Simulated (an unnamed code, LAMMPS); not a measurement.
# How settings change the result for aqueous H3O+ and Cl-, 1.7 mol of acid per kg of water at 280 K (208 atoms), part 2 of 4

One fixed geometry of aqueous H3O+ and Cl-, 1.7 mol of acid per kg of water at 280 K (208 atoms) is solved on a ladder of settings. A setting counts as converged where the r.m.s. difference of forces stays under 1 % of the r.m.s. force.

unnamed code; Kohn-Sham DFT, PBE+D3(BJ), PAW (set soft_2), plane waves.

The cell: 68 O, 138 H and 2 Cl. The network of contacts between molecules at the start is that of the classical potential that made the cell. The density was typed from a rule of thumb and may lie off the real one at this temperature. Only the Γ point is sampled in the main run, in a cell whose shortest periodic width is 13 Å.

So far. Step 4 (K-mesh 2×2×2): Forces differ from the reference by 0.39 meV/Å r.m.s., 0.074 % of their size, well within a tolerance of 1 %; the energy by -0.23 meV/atom. It took 4.4 min and 9 cycles; the reference's time can't be set against it, since the two runs asked for unlike analyses.

### Step 5. Support functions medium

The cell is solved in localised support functions. Besides, the program derives a nominal cutoff of 464 eV for this run, against the reference's 420.

This step: Kohn-Sham DFT, PBE+D3(BJ), PAW (set soft_2), localised support functions (medium) (unnamed code).

input.yaml reads:

```yaml
crystal:
  lattice:
    - [12.79881, 0.0, 0.0]
    - [0.0, 12.79881, 0.0]
    - [0.0, 0.0, 12.79881]
  atoms:
    [... the 208 atom lines of step 3 ...]
kpoints:
  mp_grid: { grid: [1, 1, 1] }
hamiltonian:
  xc: pbe
  dispersion: d3bj
scf:
  occupations: { method: fixed }
  eigensolver: { kind: { support_functions: { accuracy: medium } } }
  max_iter: 150
output:
  forces: true
  stress: true
  populations: true
  dos:
    method: { smearing: { sigma: 0.15 } }
    de: 0.1
    projected: { site_lists: { Cl: [Cl], H: [H], O: [O] } }
  eigenvalues: true
```

Started as:

```
> dft run input.yaml --threads 4 --pin off --max-ram 15872MiB --backend cpu --events-out ev --progress --plain --runs-dir out
```

The log of the run:

```text
Warning: scf.eigensolver.kind.support_functions: disabling space-group detection — the functions' gradient is summed over unrotated k-points, so no spatial operation reduces the k-mesh or symmetrises the density; time reversal is kept, so that k and −k are solved as one point where they differ and the mesh holds both, and exact exchange and, on two spinor components, a DFT+U term hold to it where the run has them: [...]
Warning: basis.ecutwfc = 464 eV, auto-derived: no grid that the accuracy of the support functions lays serves the files at the lower one that their records recommend; a deck with other species or settings can derive another value
settings of this run that can trade accuracy for cost: scf.eigensolver.kind.support_functions [...]
[...]
Crystal: 208 atoms, lattice volume = 2096.567 Å³
Basis set: ecut = 464 eV, 47497 PW (Γ), exchange–correlation on 180×180×180 points (8 copies of the dense FFT grid, shifted against one another)
Bands: 336, of which v1, the nominal top of the filled ones, is band 280 counted from 1 (279 counted from 0)
Symmetry: 1 space group operations
k-points: 1
[...]
SCF iter   1: F=—  HF=-42965.787433 eV  |F-HF|=—  |Δ(HF+E_count)|=         —  Δρ=9.47e-2  dr2=1.55e2  ethr=1.00e-1
[...]
SCF iter  11: F=—  HF=-42973.402747 eV  |F-HF|=—  |Δ(HF+E_count)|=   3.33e-3  Δρ=1.16e-5  dr2=5.23e-6  ethr=5.23e-9  κ⁻¹=3.7e-6(r=7)
SCF iter  12: F=-42973.405277 eV  HF=-42973.405278 eV  |F-HF|=4.34e-7  |Δ(HF+E_count)|=   2.53e-3  Δρ=6.64e-6  dr2=1.10e-6  ethr=9.34e-10
SCF 1 converged in 12 iterations: F = -42973.431147 eV  dr2 = 1.10e-6
[...]
output.dos: on the support functions the solved levels are converged up to 7.808 eV from the Fermi level, so that the curves end at 6.935 eV, below the run's highest bands: a larger scf.n_extra_bands or scf.max_iter (beside forces or a stress its default or more) can extend them
SCF converged after 12 iterations
Stability not checked: this state was not tested for a lower state beside it, because the mixer in use, unlike msr1, does not test its closes by its own steps (another_mixer; see scf.mixing.algorithm and scf.lower_state_search)
Free energy (F): -42973.431147 eV
[...]
Internal energy: -42973.431147 eV  (E = F + TS)
E sigma→0 (E₀):  -42973.431147 eV
Fermi energy:    -2.012915 eV
[...]
Σ components = -42973.431147   (vs F -42973.431147, Δ=0.00e0)
--- Forces (eV/Å), atoms counted from 1 ---
  atom   1  O     -0.28092448     1.17395107    -1.32241603
  atom   2  H      0.56540931     0.28961889     0.42513471
  atom   3  H     -0.21493072    -1.73294800     1.50416421
  atom   4  H      0.42005664    -0.50051746    -0.47365915
[...]
atom 208  Cl     0.14539059    -0.22444911     0.32652415
  max |Σ_I F_I| component: 5.57e-3 eV/Å
--- Stress (GPa, compression-positive) ---
       -2.642064      -0.133838      -0.005247
       -0.133838      -2.861767       0.003516
       -0.005245       0.003520      -2.577559
  P = ⅓ Tr σ = -2.6938 GPa (-26.938 kbar)
--- Band table (eV) ---
[...]
--- Löwdin populations: 208 sites ---
  site symbol       q [e]
     0      O      6.4871
     1      H      0.5686
     2      H      0.5745
[...]
207     Cl      7.4742
  spilling = 0.010851 (of n_electrons = 560.000000)
[...]
```

Wall time 2.9 min (4 threads of Intel Xeon 6975P-C (Granite Rapids), shared host); peak memory 3.9 GiB.

The program notes that the band table was not solved further than the SCF left it and it switched symmetry off.

Keys that differ from the reference: support_functions.accuracy = "medium" and scf.max_iter = 150.

Forces differ from the reference by 12 meV/Å r.m.s., 2.4 % of their size, over a tolerance of 1 %; the energy by -5.9 meV/atom and the pressure by -0.078 GPa. It took 2.9 min and 12 cycles; the reference's time can't be set against it, since the two runs asked for unlike analyses.

### Step 6. Cutoff 500 eV

The basis is enlarged, to see how much basis error the reference still holds. It goes from 420 to 500 eV.

This step: Kohn-Sham DFT, PBE+D3(BJ), PAW (set soft_2), plane waves (unnamed code).

input.yaml, as its differences from that of step 5:

```diff
@@ -14,4 +14,2 @@
   occupations: { method: fixed }
-  eigensolver: { kind: { support_functions: { accuracy: medium } } }
-  max_iter: 150
 output:
@@ -25 +23,3 @@
   eigenvalues: true
+basis:
+  ecutwfc: "500 eV"
```

The log of the run:

```text
[...]
Crystal: 208 atoms, lattice volume = 2096.567 Å³
Basis set: ecut = 500 eV, 52971 PW (Γ), exchange–correlation on 192×192×192 points (8 copies of the dense FFT grid, shifted against one another)
Bands: 488, of which v1, the nominal top of the filled ones, is band 280 counted from 1 (279 counted from 0)
Symmetry: 1 space group operations
[...]
k-points: 1
[...]
SCF iter   1: F=—  HF=-42973.164844 eV  |F-HF|=—  |Δ(HF+E_count)|=         —  Δρ=2.97e-3  dr2=2.14e-1  ethr=1.77e-3  ⟨swp⟩=5.0  Hψ=1753  notcnv=0  defer=206
[...]
SCF iter   8: F=—  HF=-42973.018683 eV  |F-HF|=—  |Δ(HF+E_count)|=   7.68e-7  Δρ=3.93e-6  dr2=2.65e-7  ethr=2.07e-10  ⟨swp⟩=2.0  Hψ=566  notcnv=0  defer=201
SCF iter   9: F=-42973.018683 eV  HF=-42973.018683 eV  |F-HF|=2.39e-9  |Δ(HF+E_count)|=   4.09e-9  Δρ=9.93e-7  dr2=1.75e-8  ethr=1.79e-11  ⟨swp⟩=15.0  Hψ=3752  notcnv=0
SCF 1 converged in 9 iterations: F = -42973.018683 eV  dr2 = 1.75e-8
[...]
SCF converged after 9 iterations
Free energy (F): -42973.018683 eV
[...]
Internal energy: -42973.018683 eV  (E = F + TS)
E sigma→0 (E₀):  -42973.018683 eV
Fermi energy:    -2.013217 eV
[...]
Σ components = -42973.018683   (vs F -42973.018683, Δ=0.00e0)
--- Forces (eV/Å), atoms counted from 1 ---
  atom   1  O     -0.28961576     1.18442067    -1.33099186
  atom   2  H      0.56462862     0.28478602     0.41782379
  atom   3  H     -0.21651896    -1.74257451     1.51836510
  atom   4  H      0.42942281    -0.49412205    -0.47249297
[...]
atom 208  Cl     0.14565242    -0.22447167     0.32683219
  max |Σ_I F_I| component: 2.21e-5 eV/Å
--- Stress (GPa, compression-positive) ---
       -2.598528      -0.133047      -0.007427
       -0.133047      -2.818309       0.000831
       -0.007427       0.000831      -2.531365
  P = ⅓ Tr σ = -2.6494 GPa (-26.494 kbar)
--- Band table (eV) ---
[...]
--- Löwdin populations: 208 sites ---
  site symbol       q [e]
     0      O      6.4867
     1      H      0.5688
     2      H      0.5746
[...]
207     Cl      7.4742
  spilling = 0.010865 (of n_electrons = 560.000000)
```

Elapsed: 38 s, on 4 threads; peak memory 3.7 GiB.

Forces differ from the reference by 5.8 meV/Å r.m.s., 1.1 % of their size, over a tolerance of 1 %; the energy by -3.9 meV/atom and the pressure by -0.034 GPa. This is the tighter run, so the reference isn't converged in this setting (nor is this run shown to be).

### Step 7. Accuracy high

The program's preset is set to high. The cutoff stays at 420 eV, so this doesn't test the plane-wave basis.

input.yaml, as its differences from that of step 6:

```diff
@@ -19,3 +19,3 @@
   dos:
-    method: { smearing: { sigma: 0.15 } }
+    method: { smearing: { sigma: 0.08 } }
     de: 0.1
@@ -23,3 +23,2 @@
   eigenvalues: true
-basis:
-  ecutwfc: "500 eV"
+accuracy: high
```

The log of the run:

```text
[...]
Crystal: 208 atoms, lattice volume = 2096.567 Å³
Basis set: ecut = 420 eV, 40843 PW (Γ), exchange–correlation on 200×200×200 points (8 copies of the dense FFT grid, shifted against one another)
Bands: 488, of which v1, the nominal top of the filled ones, is band 280 counted from 1 (279 counted from 0)
Symmetry: 1 space group operations
[...]
k-points: 1
[...]
SCF iter   1: F=—  HF=-42972.357100 eV  |F-HF|=—  |Δ(HF+E_count)|=         —  Δρ=2.81e-3  dr2=2.11e-1  ethr=1.77e-3  ⟨swp⟩=4.0  Hψ=1752  notcnv=0  defer=205
[...]
SCF iter  10: F=—  HF=-42972.198418 eV  |F-HF|=—  |Δ(HF+E_count)|=   6.09e-9  Δρ=4.10e-7  dr2=3.21e-9  ethr=3.23e-12  ⟨swp⟩=2.0  Hψ=567  notcnv=0
SCF iter  11: F=-42972.198418 eV  HF=-42972.198418 eV  |F-HF|=1.16e-10  |Δ(HF+E_count)|=  4.29e-10  Δρ=1.62e-7  dr2=4.28e-10  ethr=1.00e-12  ⟨swp⟩=4.0  Hψ=1234  notcnv=0
SCF 1 converged in 11 iterations: F = -42972.198418 eV  dr2 = 4.28e-10
[...]
SCF converged after 11 iterations
Free energy (F): -42972.198418 eV
[...]
Internal energy: -42972.198418 eV  (E = F + TS)
E sigma→0 (E₀):  -42972.198418 eV
Fermi energy:    -2.012832 eV
[...]
Σ components = -42972.198418   (vs F -42972.198418, Δ=0.00e0)
--- Forces (eV/Å), atoms counted from 1 ---
  atom   1  O     -0.29801286     1.19192540    -1.33246135
  atom   2  H      0.56371394     0.27840286     0.40993564
  atom   3  H     -0.21662167    -1.74633265     1.52443877
  atom   4  H      0.43619771    -0.48945751    -0.47088696
[...]
atom 208  Cl     0.14548349    -0.22492437     0.32677585
  max |Σ_I F_I| component: 5.71e-6 eV/Å
--- Stress (GPa, compression-positive) ---
       -2.565375      -0.133317      -0.008435
       -0.133317      -2.785060      -0.001145
       -0.008435      -0.001145      -2.497085
  P = ⅓ Tr σ = -2.6158 GPa (-26.158 kbar)
--- Band table (eV) ---
[...]
--- Löwdin populations: 208 sites ---
  site symbol       q [e]
     0      O      6.4875
     1      H      0.5685
     2      H      0.5743
[...]
207     Cl      7.4742
  spilling = 0.010829 (of n_electrons = 560.000000)
```

Run time: 33 s. Hardware: 4 threads; peak memory 3.2 GiB.

Forces differ from the reference by 0.006 meV/Å r.m.s., 0.0012 % of their size, well within a tolerance of 1 %.

### Step 8. Functional PBE0+D3(BJ)

PBE0 mixes in a quarter of exact exchange at all ranges. Besides, the parameters of the dispersion term change with the functional.

This step: Kohn-Sham DFT, PBE0+D3(BJ), PAW (set soft_2), plane waves (unnamed code).

input.yaml, as its differences from that of step 7:

```diff
@@ -10,3 +10,3 @@
 hamiltonian:
-  xc: pbe
+  xc: pbe0
   dispersion: d3bj
@@ -23,2 +23 @@
   eigenvalues: true
-accuracy: high
```

The log of the run:

```text
Warning: output.stress: scf.convergence.dr2_threshold = 1e-7 eV (the SCF's general default) is looser than the 1.6e-9 eV advised for a printed stress (1e-10 eV for each atom of the cell: 208, of which 16 are counted). What an SCF threshold leaves in a stress goes as its square root, and in the free energy as the threshold itself, and one threshold admits the most on a small cell: [...]
Warning: output.stress: scf.exx.energy_threshold = 1e-6 eV is looser than the 1.6e-7 eV advised for a stress under a hybrid functional (1e-8 eV for each atom of the cell: 208, of which 16 are counted). Every SCF of the exchange loop can meet its threshold on dr2 while the loop round them stops early: [...]
[...]
davidson cushion auto → on  (no smearing: the cushion is to keep the highest requested band from converging to the state above it; pin scf.eigensolver.cushion to override)
Crystal: 208 atoms, lattice volume = 2096.567 Å³
Basis set: ecut = 420 eV, 40843 PW (Γ), exchange–correlation on 180×180×180 points (8 copies of the dense FFT grid, shifted against one another)
Bands: 488, of which v1, the nominal top of the filled ones, is band 280 counted from 1 (279 counted from 0)
Symmetry: 1 space group operations
[...]
k-points: 1
[...]
SCF iter   1: F=—  HF=-42971.757354 eV  |F-HF|=—  |Δ(HF+E_count)|=         —  Δρ=2.77e-3  dr2=2.13e-1  ethr=1.77e-3  ⟨swp⟩=9.0  Hψ=2744  notcnv=0
[...]
SCF iter   4: F=-42971.617968 eV  HF=-42971.619532 eV  |F-HF|=1.56e-3  |Δ(HF+E_count)|=   7.06e-3  Δρ=2.90e-4  dr2=1.29e-3  ethr=1.25e-6  ⟨swp⟩=3.0  Hψ=1290  notcnv=0
SCF 1 stopped early in 4 iterations: F = -42971.617968 eV  dr2 = 1.29e-3
[...]
Frozen-core exchange: fock
SCF iter   1: F=—  HF=-42968.379845 eV  |F-HF|=—  |Δ(HF+E_count)|=         —  Δρ=5.37e-3  dr2=4.22e-1  ethr=2.31e-6  ⟨swp⟩=11.0  Hψ=2655  notcnv=0
[...]
SCF iter   5: F=—  HF=-42968.469056 eV  |F-HF|=—  |Δ(HF+E_count)|=   3.60e-3  Δρ=1.93e-4  dr2=6.74e-4  ethr=5.95e-8  ⟨swp⟩=6.0  Hψ=1678  notcnv=0
SCF iter   6: F=-42968.468851 eV  HF=-42968.468865 eV  |F-HF|=1.42e-5  |Δ(HF+E_count)|=   1.91e-4  Δρ=4.89e-5  dr2=3.56e-5  ethr=5.95e-8  ⟨swp⟩=3.0  Hψ=1525  notcnv=0
SCF 2 stopped early in 6 iterations: F = -42968.468851 eV  dr2 = 3.56e-5
  Residual-converged pass: ⟨swp⟩=3.0  Hψ=1130  notcnv=0  max |occ|·‖R‖ = 5.8e-6 eV (tolerance 6.7e-6 eV)  dr2=3.56e-5  dr2_onsite=1.61e-6  max |Δocc| = 0.0e0
[...]
hybrid outer 1: dexx = +2.354e-1 eV, tail = 3.04e-4 eV
Frozen-core exchange: fock
SCF iter   1: F=—  HF=-42968.467553 eV  |F-HF|=—  |Δ(HF+E_count)|=         —  Δρ=3.31e-5  dr2=8.91e-6  ethr=2.72e-7  ⟨swp⟩=7.0  Hψ=1220  notcnv=0
[...]
SCF iter   5: F=—  HF=-42968.467559 eV  |F-HF|=—  |Δ(HF+E_count)|=   1.43e-8  Δρ=1.59e-6  dr2=4.44e-8  ethr=1.72e-11  ⟨swp⟩=4.0  Hψ=1522  notcnv=0
SCF iter   6: F=-42968.467559 eV  HF=-42968.467559 eV  |F-HF|=3.91e-9  |Δ(HF+E_count)|=   1.19e-8  Δρ=5.23e-7  dr2=4.72e-9  ethr=7.30e-12  ⟨swp⟩=3.0  Hψ=1077  notcnv=0
SCF 3 converged in 6 iterations: F = -42968.467559 eV  dr2 = 4.72e-9
[...]
hybrid outer 2: dexx = +5.449e-6 eV, tail = 6.84e-8 eV, Δε = 1.65e-3 eV (about 2.66e-5 eV left of the loop's levels), ΔF = 3.26e-3 eV/Å (tail 2.37e-4)
the search or the solves at the SCF's close seem to have found levels that the self-consistency loop had missed (the run counts 1). By its estimate they hold under 1e-12 electrons; where the run keeps them, the occupations were computed again with them
hybrid SCF converged: 2 outer / 12 inner (+4 warm-up), last move |dexx| = 5.45e-6 eV, tail = 6.84e-8 eV
[...]
Free energy (F): -42968.467560 eV
Frozen-core exchange: fock
[...]
Internal energy: -42968.467560 eV  (E = F + TS)
E sigma→0 (E₀):  -42968.467560 eV
Fermi energy:    -3.872582 eV
[...]
Σ components = -42968.467560   (vs F -42968.467560, Δ=0.00e0)
--- Forces (eV/Å), atoms counted from 1 ---
  atom   1  O      0.18598060     0.76635227    -1.23566252
  atom   2  H      0.56585423     0.60403009     0.82249345
  atom   3  H     -0.19449372    -1.43344729     1.09660306
  atom   4  H     -0.03837819    -0.74684844    -0.55998388
[...]
atom 208  Cl     0.15011471    -0.21736917     0.34542877
  max |Σ_I F_I| component: 5.24e-5 eV/Å
--- Stress (GPa, compression-positive) ---
       -4.759729      -0.180079       0.112453
       -0.180079      -4.967030       0.087382
        0.112453       0.087382      -4.763019
  P = ⅓ Tr σ = -4.8299 GPa (-48.299 kbar)
--- Band table (eV) ---
[...]
--- Löwdin populations: 208 sites ---
  site symbol       q [e]
     0      O      6.4990
     1      H      0.5516
     2      H      0.5607
[...]
207     Cl      7.5138
  spilling = 0.010841 (of n_electrons = 560.000000)
```

It took 8.9 min on 4 threads; peak memory 7.5 GiB; 33 min of CPU time.

The program notes that the exchange threshold is loose for the stress and the SCF threshold is loose for the stress.

Forces differ from the reference by 354 meV/Å r.m.s., 68 % of their size; the pressure by -2.2 GPa and the gap by +2.6 eV. It took 8.9 min and 16 cycles; the reference's time can't be set against it, since the two runs asked for unlike analyses.

### Step 9. Support functions high

The cell is solved in localised support functions. Besides, the program derives a nominal cutoff of 631 eV for this run, against the reference's 420.

This step: Kohn-Sham DFT, PBE+D3(BJ), PAW (set soft_2), localised support functions (high) (unnamed code).

input.yaml, as its differences from that of step 8:

```diff
@@ -10,3 +10,3 @@
 hamiltonian:
-  xc: pbe0
+  xc: pbe
   dispersion: d3bj
@@ -14,2 +14,4 @@
   occupations: { method: fixed }
+  eigensolver: { kind: { support_functions: { accuracy: high } } }
+  max_iter: 150
 output:
```

The log of the run:

```text
[...]
Crystal: 208 atoms, lattice volume = 2096.567 Å³
Basis set: ecut = 631 eV, 75421 PW (Γ), exchange–correlation on 250×250×250 points (8 copies of the dense FFT grid, shifted against one another)
Bands: 336, of which v1, the nominal top of the filled ones, is band 280 counted from 1 (279 counted from 0)
Symmetry: 1 space group operations
k-points: 1
[...]
SCF iter   1: F=—  HF=-42968.651022 eV  |F-HF|=—  |Δ(HF+E_count)|=         —  Δρ=9.54e-2  dr2=1.57e2  ethr=1.00e-1
[...]
SCF iter  18: F=—  HF=-42973.443216 eV  |F-HF|=—  |Δ(HF+E_count)|=   3.95e-4  Δρ=1.11e-6  dr2=3.91e-8  ethr=2.02e-11  κ⁻¹=1.6e-1(r=2)
SCF iter  19: F=-42973.443524 eV  HF=-42973.443524 eV  |F-HF|=1.94e-9  |Δ(HF+E_count)|=   3.08e-4  Δρ=3.55e-7  dr2=5.08e-9  ethr=6.98e-12
SCF 1 converged in 19 iterations: F = -42973.447853 eV  dr2 = 5.08e-9
[...]
SCF converged after 19 iterations
[...]
Free energy (F): -42973.447853 eV
[...]
Internal energy: -42973.447853 eV  (E = F + TS)
E sigma→0 (E₀):  -42973.447853 eV
Fermi energy:    -2.013651 eV
[...]
Σ components = -42973.447853   (vs F -42973.447853, Δ=0.00e0)
--- Forces (eV/Å), atoms counted from 1 ---
  atom   1  O     -0.28180445     1.17481008    -1.32306475
  atom   2  H      0.56502078     0.28945949     0.42518010
  atom   3  H     -0.21498384    -1.73353189     1.50488259
  atom   4  H      0.42017377    -0.50003524    -0.47356943
[...]
atom 208  Cl     0.14561108    -0.22443135     0.32672671
  max |Σ_I F_I| component: 2.17e-3 eV/Å
--- Stress (GPa, compression-positive) ---
       -2.644234      -0.133906      -0.005302
       -0.133906      -2.864151       0.003179
       -0.005303       0.003178      -2.579316
  P = ⅓ Tr σ = -2.6959 GPa (-26.959 kbar)
--- Band table (eV) ---
[...]
--- Löwdin populations: 208 sites ---
  site symbol       q [e]
     0      O      6.4870
     1      H      0.5687
     2      H      0.5745
[...]
207     Cl      7.4742
  spilling = 0.010852 (of n_electrons = 560.000000)
[...]
```

It took 11 min on 4 threads; peak memory 13 GiB.

The program notes that no search for missed states was made.

Keys that differ from the reference: support_functions.accuracy = "high" and scf.max_iter = 150.

Forces differ from the reference by 12 meV/Å r.m.s., 2.4 % of their size, over a tolerance of 1 %; the energy by -6.0 meV/atom and the pressure by -0.080 GPa. It took 11 min and 19 cycles; the reference's time can't be set against it, since the two runs asked for unlike analyses.

[end of part 2 of 4]

[Logs are printed without paths, hosts, clocks, repeated set-up lines and the standing remarks that a program may print on its own settings, such as how far it seeks lower states.]

[Hosts, paths, dates, database ids (printed as entryN), source tags and the programs' standing remarks are cut or masked in the printed files.]
